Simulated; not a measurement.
# Dielectric response of RbCl (001) films, part 5 of 5

How well do thin rocksalt RbCl (001) films screen a perpendicular field?

Plane-wave DFT, PBE, built-in PAW (set soft_1); PAW set soft_1 (the session's first sound run).

So far. Step 29 (The bulk crystal): The gap is 5.00 eV. Step 30 (Band edges against the vacuum, levels PBE): The program warns that the averaged potential varies by 0.37 eV in the slab's middle, which these edges carry as an error.

**31. The bulk with HSE06, k-mesh 6×6×6**

This step: plane-wave DFT, HSE06, built-in PAW (set soft_1); PAW set soft_1.

System of this step: rocksalt RbCl. It takes space group Fm-3m (No. 225, cubic). The conventional cell has a = 6.580 Å, b = 6.580 Å, c = 6.580 Å, α = 90.00°, β = 90.00°, γ = 90.00°. Nearest to Rb lie 6 Cl at 3.29 Å. Nearest to Cl lie 6 Rb at 3.29 Å. Farther neighbours and most contacts between anions are not listed.

A hybrid functional removes part of the gap error, and is affordable in the small bulk cell.

File input.yaml:

```yaml
crystal:
  lattice:
    - [0.0, 3.29, 3.29]
    - [3.29, 0.0, 3.29]
    - [3.29, 3.29, 0.0]
  atoms:
    - { symbol: Rb, position: [0.0, 0.0, 0.0] }
    - { symbol: Cl, position: [0.5, 0.5, 0.5] }
kpoints:
  mp_grid: { grid: [6, 6, 6] }
hamiltonian:
  xc: hse06
  pseudopotentials: { kind: paw, paw: { folder: soft_1 } }
scf:
  occupations: { method: fixed }
  convergence: { dr2_threshold: 1.0e-08 }
output:
  eigenvalues: true
checkpoint:
  write: bulk-hse.run
  compress: false
  write_wavefunctions: false
```

Command:

```console
$ dft run input.yaml --threads 4 --pin off --max-ram 8192MiB --backend cpu --events-out ev --progress --plain --runs-dir out
```

Numbers of over 12 decimals in the logs are rounded to 6 here.

Output:

```text
[...]
davidson cushion auto → on  (no smearing: the cushion is to keep the highest requested band from converging to the state above it; pin scf.eigensolver.cushion to override)
Crystal: 2 atoms, lattice volume = 71.223 Å³
Basis set: ecut = 420 eV, 1411 PW (Γ)
Bands: 12, of which v1, the nominal top of the filled ones, is band 8 counted from 1 (7 counted from 0)
Symmetry: 48 space group operations
[...]
k-points: 16 of 216
[...]
SCF iter   1: F=—  HF=-4351.409888 eV  |F-HF|=—  |Δ(HF+E_count)|=         —  Δρ=3.63e-2  dr2=1.71e0  ethr=1.00e-1  ⟨swp⟩=6.6  Hψ=709  notcnv=0
[...]
SCF iter   4: F=-4350.772021 eV  HF=-4350.770732 eV  |F-HF|=1.29e-3  |Δ(HF+E_count)|=   8.35e-3  Δρ=1.45e-3  dr2=1.31e-3  ethr=8.09e-5  ⟨swp⟩=4.2  Hψ=592  notcnv=0  defer=1
SCF 1 stopped early in 4 iterations: F = -4350.772021 eV  dr2 = 1.31e-3
[...]
Exchange kernel: α = 0.2500, screened, ω = 0.2079 Å⁻¹, Wigner–Seitz truncation, v(0) = 1046.9087 eV·Å³, q-mesh 6×6×6, nearest image of the exchange supercell L = 27.92 Å, pair-density grid 18×18×18, without the augmentation charges, whose exchange is taken in its separable form by FFT convolution over the k-point mesh (sized by the pseudopotential files, 27×27×27 at the most), smooth part of the exact exchange by density-matrix convolution
Frozen-core exchange: fock
SCF iter   1: F=—  HF=-4354.035098 eV  |F-HF|=—  |Δ(HF+E_count)|=         —  Δρ=3.00e-3  dr2=6.52e-3  ethr=8.21e-5  ⟨swp⟩=5.1  Hψ=750  notcnv=0
[...]
SCF iter   5: F=-4354.037378 eV  HF=-4354.037378 eV  |F-HF|=8.16e-8  |Δ(HF+E_count)|=   1.64e-5  Δρ=2.20e-5  dr2=2.97e-7  ethr=1.06e-8  ⟨swp⟩=4.8  Hψ=692  notcnv=0
SCF 2 stopped early in 5 iterations: F = -4354.037378 eV  dr2 = 2.97e-7
hybrid outer 1: dexx = +1.835e-3 eV, tail = 2.38e-6 eV
[...]
Frozen-core exchange: fock
SCF iter   1: F=—  HF=-4354.037371 eV  |F-HF|=—  |Δ(HF+E_count)|=         —  Δρ=1.08e-5  dr2=3.99e-8  ethr=7.43e-8  ⟨swp⟩=3.6  Hψ=537  notcnv=0
[...]
SCF iter   2: F=-4354.037371 eV  HF=-4354.037371 eV  |F-HF|=1.62e-9  |Δ(HF+E_count)|=   9.48e-9  Δρ=5.45e-6  dr2=7.17e-9  ethr=1.87e-10  ⟨swp⟩=4.2  Hψ=647  notcnv=0
SCF 3 converged in 2 iterations: F = -4354.037371 eV  dr2 = 7.17e-9
hybrid outer 2: dexx = +2.117e-8 eV, tail = 1.57e-8 eV, Δε = 9.71e-4 eV (about 9.00e-5 eV left of the loop's levels)
hybrid SCF converged: 2 outer / 7 inner (+4 warm-up), last move |dexx| = 2.12e-8 eV, tail = 1.57e-8 eV
[...]
Free energy (F): -4354.037371 eV
Frozen-core exchange: fock
[...]
Internal energy: -4354.037371 eV  (E = F + TS)
E sigma→0 (E₀):  -4354.037371 eV
Fermi energy:    0.037559 eV
[...]
--- Band table (eV; the first three rows and the last of 16) ---
  k-point 0: bands = [... 4 lower, -8.3376, 0.0376, 0.0376, 0.0376, 6.3347, 9.4398, 9.4398, 9.4398]
  k-point 1: bands = [... 4 lower, -8.3291, -0.2173, -0.0543, -0.0543, 6.9637, 9.2332, 9.7994, 9.7994]
  k-point 2: bands = [... 4 lower, -8.3124, -0.6540, -0.2293, -0.2293, 8.3227, 9.2082, 10.7990, 10.7990]
  k-point 15: bands = [... 4 lower, -8.3519, -0.3348, -0.2570, -0.1461, 8.2564, 9.9656, 10.3261, 11.4351]
```

Run time: 7.5 s. Hardware: 4 threads of Arm Neoverse V1, shared host; peak memory 1.6 GiB; 26 s of CPU time.

This step gave:

```yaml
gap_on_the_k_mesh: 6.297 eV
```

The gap is 6.30 eV.

**32. Band edges against the vacuum, levels HSE06**

This step: plane-wave DFT, PBE, built-in PAW (set soft_1); band edges against the vacuum, bulk levels by HSE06; PAW set soft_1.

System of this step: RbCl (001), 8 units. The cell holds 16 atoms: 8 Rb and 8 Cl. Cell: a = 4.653 Å, b = 4.653 Å, c = 41.030 Å, α = 90.0°, β = 90.0°, γ = 90.0°. It derives from RbCl (rocksalt RbCl). Vacuum lies along c.

The same line-up with the hybrid's levels.

File align.yaml:

```yaml
surface:
  bulk: { run: bulk.run, levels_from: { run: bulk-hse.run } }
  slab: { run: end8.run, axis: 3 }
  face: plus
  period: 3.29
```

Command:

```console
$ dft align-bands align.yaml -- --threads 4 --pin off
```

Output:

```text
plus face
ionisation energy 6.984 eV
electron affinity 0.687 eV
  bulk: levels by hse06 on the potential of pbe; from 18.87 to 22.16 Å its average varies by 0.3665 eV and climbs by -0.0000; the bulk's density to 2.46 % (its layers are strained against the bulk's: take a thicker slab or side, or run the bulk at their strain)
  vacuum: slopes by 0.0000 eV/Å; line-up 5.4233 eV
  of the bulk's run: of the levels' run: its band edges are its mesh's, and a band can turn off it. A run with kpoints.band_path: { path: [VBM, CBM], npoints: 1 } finds the zone's; its band edges are of a coarser mesh than the slab's or the interface's, whose density can shift them: a run under levels_from is taken as it is
[...]
```

Elapsed: 0.08 s, on 4 threads.

Numbers from this step:

* ionisation energy: 6.984 eV
* electron affinity: 0.6867 eV

Check by hand: ionisation energy less affinity, 6.98 − (0.69) = 6.30 eV, is the bulk gap at this level.

The program warns that the averaged potential varies by 0.37 eV in the slab's middle, which these edges carry as an error.

**33. The same run with other settings**

This step: plane-wave DFT, PBE, built-in PAW.

System of this step: RbCl (001), 3 units. The cell holds 6 atoms: 3 Rb and 3 Cl. Cell: a = 4.653 Å, b = 4.653 Å, c = 24.580 Å, α = 90.0°, β = 90.0°, γ = 90.0°. It derives from RbCl (rocksalt RbCl). Vacuum lies along c.

An input spoilt on purpose, to show how the run answers: it repeats the earlier run at 0.05 V/Å, 3 units with scf.n_extra_bands to 0 and scf.occupations from method: fixed to method: fermi_dirac, width: 0.3, and scf.max_iter set to 80.

File input.yaml:

```yaml
crystal:
  lattice:
    - [4.65276262, 0.0, 0.0]
    - [0.0, 4.65276262, 0.0]
    - [0.0, 0.0, 24.58]
  atoms:
    - { symbol: Rb, position: [0.5, 0.5, 0.3643817579] }
    - { symbol: Cl, position: [0.0, 0.0, 0.3635260552] }
    - { symbol: Rb, position: [0.0, 0.0, 0.5000000032] }
    - { symbol: Cl, position: [0.5, 0.5, 0.4999999964] }
    - { symbol: Rb, position: [0.5, 0.5, 0.6356182454] }
    - { symbol: Cl, position: [0.0, 0.0, 0.6364739419] }
kpoints:
  mp_grid: { grid: [6, 6, 1] }
hamiltonian:
  xc: pbe
  pseudopotentials: { kind: paw, paw: { folder: soft_1 } }
scf:
  occupations: { method: fermi_dirac, width: 0.3 }
  convergence: { dr2_threshold: 1.0e-10 }
  n_extra_bands: 0
  max_iter: 80
efield:
  axis: 3
  dipole_correction: true
  ramp_position: 0.97
  ramp_width: 0.06
  amplitude: 0.05
output:
  write_potential: true
  write_density: true
  volumetric_format: npy
```

Command:

```console
$ dft run input.yaml --threads 4 --pin off --max-ram 8192MiB --backend cpu --events-out ev --progress --plain --runs-dir out
```

Output:

```text
Error: inconsistent input (scf.n_extra_bands, scf.occupations.method): n_bands = 24 leaves no empty band above the 24 bands per channel that the deck's 48 electrons occupy, and the occupations search for the Fermi level (a smearing at a finite width, or tetrahedra): a level found among occupied bands alone can fill a metal as an insulator; raise scf.n_extra_bands until at least 25 bands are solved (omitted, it auto-derives to 37) (see scf.n_extra_bands in the input reference)
```

It took 0.05 s on 4 threads; peak memory 0.059 GiB.

The program refused the input before any cycle.

The program's message: “Error: inconsistent input (scf.n_extra_bands, scf.occupations.method): n_bands = 24 leaves no empty band above the 24 bands per channel that the deck's 48 electrons occupy, and the occupations search …”

The fault put into the input: too few bands.

**34. Varying the input**

This step: plane-wave DFT, PBE, built-in PAW (set soft_1).

Another changed input: it repeats the earlier run at 0.05 V/Å, 3 units with scf.n_extra_bands to 16 and scf.mixing.preconditioner to local_kerker.

input.yaml, as its differences from that of step 33:

```diff
@@ -18,6 +18,6 @@
 scf:
-  occupations: { method: fermi_dirac, width: 0.3 }
+  occupations: { method: fixed }
   convergence: { dr2_threshold: 1.0e-10 }
-  n_extra_bands: 0
-  max_iter: 80
+  n_extra_bands: 16
+  mixing: { preconditioner: local_kerker }
 efield:
```

Output:

```text
[...]
Crystal: 6 atoms, lattice volume = 532.113 Å³
Basis set: ecut = 420 eV, 10395 PW (Γ)
Bands: 40, of which v1, the nominal top of the filled ones, is band 24 counted from 1 (23 counted from 0)
Symmetry: 8 space group operations
k-points: 10 of 36
[...]
SCF iter   1: F=—  HF=-13053.685725 eV  |F-HF|=—  |Δ(HF+E_count)|=         —  Δρ=1.73e-2  dr2=4.61e0  ethr=3.10e-3  p=0.059 e·Å  D=2.01e-2 V/Å  ΔV_dip=-0.49 eV  dr2_dipole=4.64e-4  V_vac-E_F(+/−)=9.97/9.35 eV  ⟨swp⟩=6.1  Hψ=1528  notcnv=0  defer=123
[...]
SCF iter  16: F=-13052.065578 eV  HF=-13052.065578 eV  |F-HF|=9.09e-11  |Δ(HF+E_count)|=  6.55e-10  Δρ=2.43e-8  dr2=5.52e-12  ethr=1.00e-12  p=0.035 e·Å  D=1.19e-2 V/Å  ΔV_dip=-0.29 eV  dr2_dipole=1.71e-14  V_vac-E_F(+/−)=6.34/5.51 eV  ⟨swp⟩=2.9  Hψ=1082  notcnv=0
SCF 1 converged in 16 iterations: F = -13052.065578 eV  dr2 = 5.52e-12
[...]
SCF converged after 16 iterations
[...]
an eigenvalue changed by more than its tolerance at an iteration that met the thresholds in force, so the SCF went on 1 time: the last check found none over its tolerance
Free energy (F): -13052.065578 eV
[...]
Internal energy: -13052.065578 eV  (E = F + TS)
E sigma→0 (E₀):  -13052.065578 eV
Fermi energy:    -3.070107 eV
Dipole field:    D = 0.011866 V/Å  (p = 0.034893 e·Å, saw-weighted, corrected)
Work function:   not extracted (applied field tilts the vacuum); planar V_es + V_field profile in the machine report
[...]
--- Band table (eV; the first three rows and the last of 10) ---
  k-point 0: bands = [... 20 lower, -3.2121, -3.2121, -3.0701, -3.0701, 1.5895, 2.0005, 2.6677, 3.1419, ... 12 higher]
  k-point 1: bands = [... 20 lower, -3.2837, -3.2443, -3.2054, -3.1411, 1.8944, 2.2590, 2.9147, 3.4015, ... 12 higher]
  k-point 2: bands = [... 20 lower, -3.4214, -3.3919, -3.2777, -3.2228, 2.5896, 2.9113, 3.5818, 3.9622, ... 12 higher]
  k-point 9: bands = [... 20 lower, -3.3567, -3.2368, -3.2368, -3.1502, 3.2604, 3.2604, 4.1145, 4.1145, ... 12 higher]
```

Elapsed: 8.7 s, on 4 threads; peak memory 0.81 GiB.

Numbers from this step:

```yaml
gap_on_the_k_mesh: 4.660 eV
dipole_along_the_normal: 0.03489 e·Å
```

```tsv
quantity	this run	earlier run	difference
dipole along the normal (e·Å)	0.03489	0.03489	2.1e-7
gap on the k-mesh (eV)	4.660	4.660	-1.8e-5
```

Nothing in the table moves by 0.01 in its unit (for the dipole 0.5 % and 5e-5 e·Å). The run took 16 SCF cycles against 11.

**35. What came out**

| Item | Value |
| --- | --- |
| electronic ε from the thickness series | 2.30 |
| static ε from the thickness series | 6.15 |
| local electronic ε, middle of 8 units | 2.30 |
| ionisation energy, levels by PBE | 6.00 eV |
| electron affinity, levels by PBE | 0.998 eV |
| ionisation energy, levels by HSE06 | 6.98 eV |
| electron affinity, levels by HSE06 | 0.687 eV |

In words: The films give an electronic ε of 2.30 and a static ε of 6.15. The slope of the series and the field inside the thickest film give 2.30 and 2.30, in agreement. Ions raise ε from 2.30 to 6.15. HSE06 levels deepen the valence edge by 0.98 eV on the same PBE surface dipole. The alignment warns that the averaged potential still varies by 0.37 eV in the slab's middle, which the band edges carry as an error. The in-plane lattice constants are held at typed bulk values. Semilocal functionals tend to overestimate the electronic ε a little.

[Logs are printed without paths, hosts, clocks, repeated set-up lines and the standing remarks that a program may print on its own settings, such as how far it seeks lower states.]

[Hosts, paths, dates, database ids (printed as entryN), source tags and the programs' standing remarks are cut or masked in the printed files.]

[Maps of the electrostatic potential energy from the program leave out the sawtooth potential of an applied field or a dipole correction, so their vacuum need not be flat; planar profiles and work functions include it.]
